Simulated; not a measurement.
Entries from a set of simulations; values are calculated unless marked as measured. Some values are withheld and marked by numbers in brackets.

```
! title: The perfect Mo wire along [111], 4 atoms a period
! method: DFT PBE, plane waves, PAW; relaxation of a wire's period; PAW set soft_1 (and 1 further level or step)
! program: unnamed code
! settings of one run: cutoff 420 eV, 1×1×30 k-mesh, Fermi-Dirac occupations, smearing width 0.05 eV, PAW set soft 1
! cost: 2 runs, 32 s in all on 4 threads of Arm Neoverse V2, shared host (the runs of this entry)
! notes: Values taken over the cell’s volume include its vacuum.
! cell length, PBE: 2.731 Å
! ballistic conductance by band crossings, a lower bound, PBE: [1]
CELL_PARAMETERS angstrom
9.03400 0.00000 0.00000
0.00000 10.67000 0.00000
0.00000 0.00000 2.73084
ATOMIC_POSITIONS crystal
Mo 0.38067 0.45710 0.04919
Mo 0.41527 0.66922 0.33228
Mo 0.58478 0.33078 0.33439
Mo 0.61938 0.54290 0.61748
```

Q: Give the missing entries.

[1] ballistic conductance by band crossings, a lower bound, PBE (Mo wire along [111], 4 atoms a period): 4 G₀. Under PBE the cell's length is 2.73 Å, and the bands cross the Fermi level 4 times between Γ and Z, which gives a perfect wire at least 4 G₀ (opposite crossings within one step of the path cancel in such a count).

[Logs are printed without paths, hosts, clocks, repeated set-up lines and the standing remarks that a program may print on its own settings, such as how far it seeks lower states.]

[Hosts, paths, dates, database ids (printed as entryN), source tags and the programs' standing remarks are cut or masked in the printed files.]
